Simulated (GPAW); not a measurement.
# Screening of a field by 1T-SnBr2 monolayer

Aim: the dipole that a field along the normal induces in 1T-SnBr2 monolayer.

Main program and level: GPAW 26.7.0; GPAW, PAW setups; layer in a repeated cell with vacuum, relaxation of atoms and in-plane cell, in the first sound run; inputs show where later runs differ.

## (1) The structure

The cell holds 3 atoms: 2 Br and 1 Sn. Cell: a = 3.534 Å, b = 3.534 Å, c = 21.027 Å, α = 90.0°, β = 90.0°, γ = 120.0°. Vacuum lies along c.

## (2) Relaxing the atoms

Forces are removed first; all later runs use this geometry.

The input, run.py:

```python
import json
import numpy as np
from ase import Atoms
from ase.filters import FrechetCellFilter
from ase.optimize import BFGS
from gpaw import GPAW, PW

slab = Atoms(
    ['Br', 'Sn', 'Br'],
    positions=[
        [1.76718, 1.02028, 9.00000],
        [0.00000, 0.00000, 10.51336],
        [-0.00000, 2.04056, 12.02672]],
    cell=[[3.53435, 0.0, 0.0], [-1.76718, 3.06084, 0.0], [0.0, 0.0, 21.0267]],
    pbc=[True, True, True])

slab.calc = GPAW(mode=PW(600), xc='PBE', kpts={'size': (9, 9, 1), 'gamma': True},
                 occupations={'name': 'fermi-dirac', 'width': 0.05}, nbands='200%',
                 convergence={'density': 1e-05}, maxiter=200,
                 symmetry={'tolerance': 1e-3}, txt='slab.txt')
result = {}
# The in-plane cell is free; stress needs a cell that repeats along all three vectors
path = []
opt = BFGS(FrechetCellFilter(slab, mask=[1, 1, 0, 0, 0, 1]), maxstep=0.2)
opt.attach(lambda: path.append((slab.get_potential_energy(), slab.positions.tolist(), slab.get_forces().tolist())))
result['relaxed'] = bool(opt.run(fmax=0.02, steps=45))
result['path'] = path
result['cell'] = slab.cell.tolist()
print('in-plane lattice', slab.cell.cellpar().round(4)[[0, 1, 5]])
energy = slab.get_potential_energy()
fermi = slab.calc.get_fermi_level()
v = slab.calc.get_electrostatic_potential().mean((0, 1)) - fermi
n = slab.calc.get_pseudo_density().mean((0, 1))
L = slab.cell[2, 2]
z = np.arange(len(v)) * L / len(v)
low, high = slab.positions[:, 2].min(), slab.positions[:, 2].max()
below, above = np.interp([low - 6.8, high + 6.8], z, v)
slopes = [np.interp(x, z, np.gradient(v, z)) for x in (low - 6.8, high + 6.8)]
eps = np.array([[slab.calc.get_eigenvalues(k, s) for k in range(len(slab.calc.get_ibz_k_points()))]
                for s in range(slab.calc.get_number_of_spins())]) - fermi
top, bottom = eps[eps < 0].max(), eps[eps > 0].min()
dipole = slab.get_dipole_moment()[2]
print(f'energy {energy:.4f} eV, Fermi level {fermi:.4f} eV, dipole {dipole:.5f} e A')
print(f'potential 6.8 A off the faces, from the Fermi level: lower {below:.4f} eV, upper {above:.4f} eV')
print(f'slope of the potential there: lower {slopes[0]:.5f}, upper {slopes[1]:.5f} eV/A')
print(f'nearest levels on the mesh: {top:.4f} and {bottom:.4f} eV')
print('magnetic moment', round(slab.get_magnetic_moment(), 3))
result.update(energy=energy, fermi=fermi, dipole=dipole, below=below, above=above, slopes=slopes, edges=[top, bottom],
              z=z.tolist(), v=v.tolist(), n=n.tolist(), positions=slab.positions.tolist(),
              forces=slab.get_forces(apply_constraint=False).tolist(), moments=slab.get_magnetic_moments().tolist())
json.dump(result, open('result.json', 'w'))
```

Run with:

```
> OMP_NUM_THREADS=1 OPENBLAS_NUM_THREADS=1 python run.py
```

Log:

```text
Step          Energy          fmax
BFGS:    0       -5.359636        6.676339
BFGS:    1       -7.188063        4.621848
BFGS:    2       -9.138844        1.689128
BFGS:    3       -9.464351        0.738268
BFGS:    4       -9.522940        0.323051
BFGS:    5       -9.530815        0.297212
BFGS:    6       -9.538342        0.347113
BFGS:    7       -9.555874        0.389948
BFGS:    8       -9.581423        0.364377
BFGS:    9       -9.609214        0.238209
BFGS:   10       -9.623984        0.089739
BFGS:   11       -9.625696        0.012084
in-plane lattice [  4.3948   4.3948 120.    ]
energy -9.6257 eV, Fermi level -3.0340 eV, dipole 0.00015 e A
potential 6.8 A off the faces, from the Fermi level: lower 5.4345 eV, upper 5.4341 eV
slope of the potential there: lower 0.00013, upper 0.00011 eV/A
nearest levels on the mesh: -1.0711 and 1.0831 eV
magnetic moment 0.0
```

Elapsed: 6 min, on 1 thread of AMD EPYC 9B14 (Zen 4), shared host; peak memory 0.56 GiB.

This step gave:

```yaml
dipole_along_the_normal: 1.53e-4 e·Å
levels_nearest_the_fermi_level_on_the_mesh: -1.071, 1.083 eV from the Fermi level
```

The electrostatic potential energy of an electron (without an applied field's), less the Fermi level, planar mean by z:

| z (Å) | electrostatic potential energy of an electron (without an applied field's), less the Fermi level, planar mean (eV) |
| --- | --- |
| 0.0 | 5.43 |
| 0.5 | 5.43 |
| 1.0 | 5.43 |
| 1.5 | 5.43 |
| 2.0 | 5.43 |
| 2.5 | 5.43 |
| 3.0 | 5.43 |
| 3.5 | 5.43 |
| 4.0 | 5.43 |
| 4.5 | 5.43 |
| 5.0 | 5.43 |
| 5.5 | 5.43 |
| 6.0 | 5.43 |
| 6.5 | 5.41 |
| 7.0 | 5.34 |
| 7.5 | 4.96 |
| 8.0 | 3.14 |
| 8.5 | -3.52 |
| 9.0 | -7.51 |
| 9.5 | -2.02 |
| 10.0 | -4.51 |
| 10.5 | -10.4 |
| 11.0 | -4.90 |
| 11.5 | -1.89 |
| 12.0 | -7.31 |
| 12.5 | -4.00 |
| 13.0 | 2.94 |
| 13.5 | 4.92 |
| 14.0 | 5.33 |
| 14.5 | 5.41 |
| 15.0 | 5.43 |
| 15.5 | 5.43 |
| 16.0 | 5.43 |
| 16.5 | 5.43 |
| 17.0 | 5.43 |
| 17.5 | 5.43 |
| 18.0 | 5.43 |
| 18.5 | 5.43 |
| 19.0 | 5.43 |
| 19.5 | 5.43 |
| 20.0 | 5.43 |
| 20.5 | 5.43 |

Pseudo valence density, planar mean against z:

| z (Å) | pseudo valence density, planar mean (e/Å³) |
| --- | --- |
| 5 | 1.1e-5 |
| 6 | 2.4e-4 |
| 7 | 0.00539 |
| 8 | 0.117 |
| 9 | 0.250 |
| 10 | 0.335 |
| 11 | 0.362 |
| 12 | 0.254 |
| 13 | 0.124 |
| 14 | 0.00593 |
| 15 | 2.6e-4 |
| 16 | 1.1e-5 |

The relaxation lowered the energy of the cell by 4.27 eV (energies extrapolated to zero smearing; the optimiser's log prints free energies). The largest force left on a free atom is 0.0014 eV/Å.

## (3) Plane waves, PBE

With the geometry fixed, the planar mean of the potential gives the vacuum level on each side.

This step: GPAW, PAW setups; slab in vacuum (GPAW 26.7.0).

The cell differs from the one that the last finished run ended in (c 21.027 → 21.315 Å).

run.py: that of step 2 with these lines changed.

```diff
@@ -3,4 +3,2 @@
 from ase import Atoms
-from ase.filters import FrechetCellFilter
-from ase.optimize import BFGS
 from gpaw import GPAW, PW
@@ -10,21 +8,14 @@
     positions=[
-        [1.76718, 1.02028, 9.00000],
-        [0.00000, 0.00000, 10.51336],
-        [-0.00000, 2.04056, 12.02672]],
-    cell=[[3.53435, 0.0, 0.0], [-1.76718, 3.06084, 0.0], [0.0, 0.0, 21.0267]],
-    pbc=[True, True, True])
+        [2.19742, 1.26868, 9.00000],
+        [-0.00000, 0.00000, 10.65738],
+        [0.00000, 2.53736, 12.31475]],
+    cell=[[4.39483, 0.0, 0.0], [-2.19742, 3.80604, 0.0], [0.0, 0.0, 21.3148]],
+    pbc=[True, True, False])
 
-slab.calc = GPAW(mode=PW(600), xc='PBE', kpts={'size': (9, 9, 1), 'gamma': True},
+slab.calc = GPAW(mode=PW(400), xc='PBE', kpts={'size': (9, 9, 1), 'gamma': True},
                  occupations={'name': 'fermi-dirac', 'width': 0.05}, nbands='200%',
                  convergence={'density': 1e-05}, maxiter=200,
+                 poissonsolver={'dipolelayer': 'xy'},
                  symmetry={'tolerance': 1e-3}, txt='slab.txt')
 result = {}
-# The in-plane cell is free; stress needs a cell that repeats along all three vectors
-path = []
-opt = BFGS(FrechetCellFilter(slab, mask=[1, 1, 0, 0, 0, 1]), maxstep=0.2)
-opt.attach(lambda: path.append((slab.get_potential_energy(), slab.positions.tolist(), slab.get_forces().tolist())))
-result['relaxed'] = bool(opt.run(fmax=0.02, steps=45))
-result['path'] = path
-result['cell'] = slab.cell.tolist()
-print('in-plane lattice', slab.cell.cellpar().round(4)[[0, 1, 5]])
 energy = slab.get_potential_energy()
```

Log:

```text
energy -9.5007 eV, Fermi level -2.9742 eV, dipole -0.00065 e A
potential 6.8 A off the faces, from the Fermi level: lower 5.3395 eV, upper 5.3453 eV
slope of the potential there: lower -0.00003, upper 0.00003 eV/A
nearest levels on the mesh: -1.1654 and 0.9911 eV
magnetic moment 0.0
```

Elapsed: 22 s, on 1 thread; peak memory 0.25 GiB.

Numbers from this step:

| Property | Result |
| --- | --- |
| dipole along the normal | -6.47e-4 e·Å |
| levels nearest the Fermi level on the mesh | -1.165, 0.9911 eV from the Fermi level |
| upper work function | 5.345 eV |
| lower work function | 5.340 eV |
| upper ionisation energy | 6.511 eV |

The electrostatic potential energy of an electron (without an applied field's), less the Fermi level, planar mean by z:

| z (Å) | electrostatic potential energy of an electron (without an applied field's), less the Fermi level, planar mean (eV) |
| --- | --- |
| 0.0 | 5.34 |
| 0.5 | 5.34 |
| 1.0 | 5.34 |
| 1.5 | 5.34 |
| 2.0 | 5.34 |
| 2.5 | 5.34 |
| 3.0 | 5.34 |
| 3.5 | 5.34 |
| 4.0 | 5.34 |
| 4.5 | 5.34 |
| 5.0 | 5.34 |
| 5.5 | 5.34 |
| 6.0 | 5.34 |
| 6.5 | 5.33 |
| 7.0 | 5.28 |
| 7.5 | 5.04 |
| 8.0 | 3.88 |
| 8.5 | -1.08 |
| 9.0 | -8.05 |
| 9.5 | -3.25 |
| 10.0 | -2.92 |
| 10.5 | -9.62 |
| 11.0 | -7.19 |
| 11.5 | -1.83 |
| 12.0 | -5.61 |
| 12.5 | -6.50 |
| 13.0 | 1.52 |
| 13.5 | 4.52 |
| 14.0 | 5.18 |
| 14.5 | 5.31 |
| 15.0 | 5.34 |
| 15.5 | 5.34 |
| 16.0 | 5.34 |
| 16.5 | 5.35 |
| 17.0 | 5.35 |
| 17.5 | 5.35 |
| 18.0 | 5.35 |
| 18.5 | 5.35 |
| 19.0 | 5.35 |
| 19.5 | 5.35 |
| 20.0 | 5.35 |
| 20.5 | 5.35 |
| 21.0 | 5.34 |

Pseudo valence density, planar mean against z:

| z (Å) | pseudo valence density, planar mean (e/Å³) |
| --- | --- |
| 5.5 | 3.2e-5 |
| 6.0 | 1.5e-4 |
| 6.5 | 7.4e-4 |
| 7.0 | 0.00348 |
| 7.5 | 0.0173 |
| 8.0 | 0.0806 |
| 8.5 | 0.222 |
| 9.0 | 0.238 |
| 9.5 | 0.269 |
| 10.0 | 0.266 |
| 10.5 | 0.736 |
| 11.0 | 0.519 |
| 11.5 | 0.244 |
| 12.0 | 0.269 |
| 12.5 | 0.241 |
| 13.0 | 0.170 |
| 13.5 | 0.0465 |
| 14.0 | 0.00973 |
| 14.5 | 0.00190 |
| 15.0 | 4.1e-4 |
| 15.5 | 8.7e-5 |
| 16.0 | 1.8e-5 |

The layer is gapped, so the Fermi level lies somewhere inside the gap, set by smearing and numerics, and these work functions are no property of the material; the band edges below the vacuum level are. The potential is flat to 2.8e-5 eV/Å where it is read, so the vacuum is wide enough.

## (4) In a field

A uniform field along the normal polarises the slab; the atoms stay fixed, so this is the electronic response alone.

run.py: that of step 3 with these lines changed.

```diff
@@ -4,2 +4,3 @@
 from gpaw import GPAW, PW
+from gpaw.external import ConstantElectricField
 
@@ -18,2 +19,3 @@
                  poissonsolver={'dipolelayer': 'xy'},
+                 external=ConstantElectricField(-0.2, [0, 0, 1]),
                  symmetry={'tolerance': 1e-3}, txt='slab.txt')
```

Log:

```text
energy -9.5095 eV, Fermi level -2.9691 eV, dipole -0.08779 e A
potential 6.8 A off the faces, from the Fermi level: lower 4.8632 eV, upper 5.8129 eV
slope of the potential there: lower -0.00003, upper 0.00004 eV/A
nearest levels on the mesh: -1.1720 and 0.9842 eV
magnetic moment 0.0
```

Run time: 64 s. Hardware: 1 thread; peak memory 0.38 GiB.

This step gave:

```yaml
dipole_along_the_normal: -0.08779 e·Å
levels_nearest_the_fermi_level_on_the_mesh: -1.172, 0.9842 eV from the Fermi level
potential_below_the_slab_the_applied_field_s_own_ramp_left_out: 4.863 eV from the Fermi level
potential_above_the_slab_the_applied_field_s_own_ramp_left_out: 5.813 eV from the Fermi level
```

Table of electrostatic potential energy of an electron (without an applied field's), less the Fermi level, planar mean by z:

z (Å), electrostatic potential energy of an electron (without an applied field's), less the Fermi level, planar mean (eV) and a bar from the least value:
```
        0        5.3 #############################
        1        4.9 ############################
        2        4.9 ############################
        3        4.9 ############################
        4        4.9 ############################
        5        4.9 ############################
        6        4.9 ############################
        7        4.8 ############################
        8        3.4 #########################
        9       -8.4 
       10       -3.0 ###########
       11       -7.1 ###
       12       -5.4 ######
       13        1.9 ######################
       14        5.6 ##############################
       15        5.8 ##############################
       16        5.8 ##############################
       17        5.8 ##############################
       18        5.8 ##############################
       19        5.8 ##############################
       20        5.8 ##############################
       21        5.7 ##############################
```

Force by atom:

| atom | x (eV/Å) | y (eV/Å) | z (eV/Å) | size |
| --- | --- | --- | --- | --- |
| Br1 | 0.0000 | 0.0000 | 0.0432 | 0.0432 |
| Sn2 | 0.0000 | 0.0000 | -0.0887 | 0.0887 |
| Br3 | 0.0000 | 0.0000 | 0.0451 | 0.0451 |

The dipole is now -0.0878 e Å, against -6.5e-4 in the run without a field.

## (5) In a field

run.py: that of step 4 with these lines changed.

```diff
@@ -19,3 +19,3 @@
                  poissonsolver={'dipolelayer': 'xy'},
-                 external=ConstantElectricField(-0.2, [0, 0, 1]),
+                 external=ConstantElectricField(-0.1, [0, 0, 1]),
                  symmetry={'tolerance': 1e-3}, txt='slab.txt')
```

Log:

```text
energy -9.5029 eV, Fermi level -2.9719 eV, dipole -0.04389 e A
potential 6.8 A off the faces, from the Fermi level: lower 5.1030 eV, upper 5.5778 eV
slope of the potential there: lower -0.00004, upper 0.00004 eV/A
nearest levels on the mesh: -1.1681 and 0.9883 eV
magnetic moment 0.0
```

The job ended after 64 s (1 thread; peak memory 0.38 GiB).

Numbers from this step:

| Item | Value |
| --- | --- |
| dipole along the normal | -0.04389 e·Å |
| levels nearest the Fermi level on the mesh | -1.168, 0.9883 eV from the Fermi level |
| potential below the slab, the applied field's own ramp left out | 5.103 eV from the Fermi level |
| potential above the slab, the applied field's own ramp left out | 5.578 eV from the Fermi level |

Table of electrostatic potential energy of an electron (without an applied field's), less the Fermi level, planar mean by z:

z (Å), electrostatic potential energy of an electron (without an applied field's), less the Fermi level, planar mean (eV) and a bar from the least value:
```
      0.0        5.3 ##############################
      0.5        5.1 #############################
      1.0        5.1 #############################
      1.5        5.1 #############################
      2.0        5.1 #############################
      2.5        5.1 #############################
      3.0        5.1 #############################
      3.5        5.1 #############################
      4.0        5.1 #############################
      4.5        5.1 #############################
      5.0        5.1 #############################
      5.5        5.1 #############################
      6.0        5.1 #############################
      6.5        5.1 #############################
      7.0        5.0 #############################
      7.5        4.8 ############################
      8.0        3.7 ##########################
      8.5       -1.3 #################
      9.0       -8.2 ###
      9.5       -3.4 ############
     10.0       -3.0 #############
     10.5       -9.6 
     11.0       -7.2 #####
     11.5       -1.8 ################
     12.0       -5.5 ########
     12.5       -6.3 ######
     13.0        1.7 ######################
     13.5        4.7 ############################
     14.0        5.4 ##############################
     14.5        5.5 ##############################
     15.0        5.6 ##############################
     15.5        5.6 ##############################
     16.0        5.6 ##############################
     16.5        5.6 ##############################
     17.0        5.6 ##############################
     17.5        5.6 ##############################
     18.0        5.6 ##############################
     18.5        5.6 ##############################
     19.0        5.6 ##############################
     19.5        5.6 ##############################
     20.0        5.6 ##############################
     20.5        5.6 ##############################
     21.0        5.5 ##############################
```

The dipole is now -0.0439 e Å, against -6.5e-4 in the run without a field.

## (6) In a field

run.py: that of step 5 with these lines changed.

```diff
@@ -19,3 +19,3 @@
                  poissonsolver={'dipolelayer': 'xy'},
-                 external=ConstantElectricField(-0.1, [0, 0, 1]),
+                 external=ConstantElectricField(-0.05, [0, 0, 1]),
                  symmetry={'tolerance': 1e-3}, txt='slab.txt')
```

Log:

```text
energy -9.5013 eV, Fermi level -2.9726 eV, dipole -0.02194 e A
potential 6.8 A off the faces, from the Fermi level: lower 5.2223 eV, upper 5.4597 eV
slope of the potential there: lower -0.00004, upper 0.00004 eV/A
nearest levels on the mesh: -1.1671 and 0.9894 eV
magnetic moment 0.0
```

Wall time 65 s (1 thread); peak memory 0.38 GiB.

Table of electrostatic potential energy of an electron (without an applied field's), less the Fermi level, planar mean by z:

| z (Å) | electrostatic potential energy of an electron (without an applied field's), less the Fermi level, planar mean (eV) |
| --- | --- |
| 0.0 | 5.34 |
| 0.5 | 5.22 |
| 1.0 | 5.22 |
| 1.5 | 5.22 |
| 2.0 | 5.22 |
| 2.5 | 5.22 |
| 3.0 | 5.22 |
| 3.5 | 5.22 |
| 4.0 | 5.22 |
| 4.5 | 5.22 |
| 5.0 | 5.22 |
| 5.5 | 5.22 |
| 6.0 | 5.22 |
| 6.5 | 5.21 |
| 7.0 | 5.16 |
| 7.5 | 4.92 |
| 8.0 | 3.77 |
| 8.5 | -1.17 |
| 9.0 | -8.13 |
| 9.5 | -3.31 |
| 10.0 | -2.95 |
| 10.5 | -9.63 |
| 11.0 | -7.18 |
| 11.5 | -1.79 |
| 12.0 | -5.55 |
| 12.5 | -6.42 |
| 13.0 | 1.61 |
| 13.5 | 4.63 |
| 14.0 | 5.29 |
| 14.5 | 5.42 |
| 15.0 | 5.45 |
| 15.5 | 5.46 |
| 16.0 | 5.46 |
| 16.5 | 5.46 |
| 17.0 | 5.46 |
| 17.5 | 5.46 |
| 18.0 | 5.46 |
| 18.5 | 5.46 |
| 19.0 | 5.46 |
| 19.5 | 5.46 |
| 20.0 | 5.46 |
| 20.5 | 5.46 |
| 21.0 | 5.44 |

## (7) In a field

run.py: that of step 6 with these lines changed.

```diff
@@ -19,3 +19,3 @@
                  poissonsolver={'dipolelayer': 'xy'},
-                 external=ConstantElectricField(-0.05, [0, 0, 1]),
+                 external=ConstantElectricField(0.05, [0, 0, 1]),
                  symmetry={'tolerance': 1e-3}, txt='slab.txt')
```

Log:

```text
energy -9.5013 eV, Fermi level -2.9726 eV, dipole 0.02195 e A
potential 6.8 A off the faces, from the Fermi level: lower 5.4597 eV, upper 5.2222 eV
slope of the potential there: lower -0.00004, upper 0.00004 eV/A
nearest levels on the mesh: -1.1672 and 0.9894 eV
magnetic moment 0.0
```

Elapsed: 66 s, on 1 thread; peak memory 0.38 GiB.

## (8) Field on

run.py: that of step 7 with these lines changed.

```diff
@@ -19,3 +19,3 @@
                  poissonsolver={'dipolelayer': 'xy'},
-                 external=ConstantElectricField(0.05, [0, 0, 1]),
+                 external=ConstantElectricField(0.1, [0, 0, 1]),
                  symmetry={'tolerance': 1e-3}, txt='slab.txt')
```

Log:

```text
energy -9.5029 eV, Fermi level -2.9719 eV, dipole 0.04389 e A
potential 6.8 A off the faces, from the Fermi level: lower 5.5778 eV, upper 5.1029 eV
slope of the potential there: lower -0.00004, upper 0.00004 eV/A
nearest levels on the mesh: -1.1682 and 0.9883 eV
magnetic moment 0.0
```

Run time: 65 s. Hardware: 1 thread; peak memory 0.39 GiB.

Electrostatic potential energy of an electron (without an applied field's), less the Fermi level, planar mean against z:

| z (Å) | electrostatic potential energy of an electron (without an applied field's), less the Fermi level, planar mean (eV) |
| --- | --- |
| 0.0 | 5.34 |
| 0.5 | 5.58 |
| 1.0 | 5.58 |
| 1.5 | 5.58 |
| 2.0 | 5.58 |
| 2.5 | 5.58 |
| 3.0 | 5.58 |
| 3.5 | 5.58 |
| 4.0 | 5.58 |
| 4.5 | 5.58 |
| 5.0 | 5.58 |
| 5.5 | 5.58 |
| 6.0 | 5.57 |
| 6.5 | 5.56 |
| 7.0 | 5.51 |
| 7.5 | 5.26 |
| 8.0 | 4.09 |
| 8.5 | -0.897 |
| 9.0 | -7.91 |
| 9.5 | -3.15 |
| 10.0 | -2.86 |
| 10.5 | -9.61 |
| 11.0 | -7.22 |
| 11.5 | -1.91 |
| 12.0 | -5.73 |
| 12.5 | -6.67 |
| 13.0 | 1.32 |
| 13.5 | 4.30 |
| 14.0 | 4.94 |
| 14.5 | 5.07 |
| 15.0 | 5.10 |
| 15.5 | 5.10 |
| 16.0 | 5.10 |
| 16.5 | 5.10 |
| 17.0 | 5.10 |
| 17.5 | 5.10 |
| 18.0 | 5.10 |
| 18.5 | 5.10 |
| 19.0 | 5.10 |
| 19.5 | 5.10 |
| 20.0 | 5.10 |
| 20.5 | 5.10 |
| 21.0 | 5.15 |

The dipole is now 0.0439 e Å, against -6.5e-4 in the run without a field.

## (9) In a field

run.py: that of step 8 with these lines changed.

```diff
@@ -19,3 +19,3 @@
                  poissonsolver={'dipolelayer': 'xy'},
-                 external=ConstantElectricField(0.1, [0, 0, 1]),
+                 external=ConstantElectricField(0.2, [0, 0, 1]),
                  symmetry={'tolerance': 1e-3}, txt='slab.txt')
```

Log:

```text
energy -9.5095 eV, Fermi level -2.9690 eV, dipole 0.08779 e A
potential 6.8 A off the faces, from the Fermi level: lower 5.8127 eV, upper 4.8630 eV
slope of the potential there: lower -0.00004, upper 0.00003 eV/A
nearest levels on the mesh: -1.1721 and 0.9840 eV
magnetic moment 0.0
```

It took 67 s on 1 thread; peak memory 0.39 GiB.

The dipole is now 0.0878 e Å, against -6.5e-4 in the run without a field.

[end of part 1 of 2]

[Logs are printed without paths, hosts, clocks, repeated set-up lines and the standing remarks that a program may print on its own settings, such as how far it seeks lower states.]

[Hosts, paths, dates, database ids (printed as entryN), source tags and the programs' standing remarks are cut or masked in the printed files.]
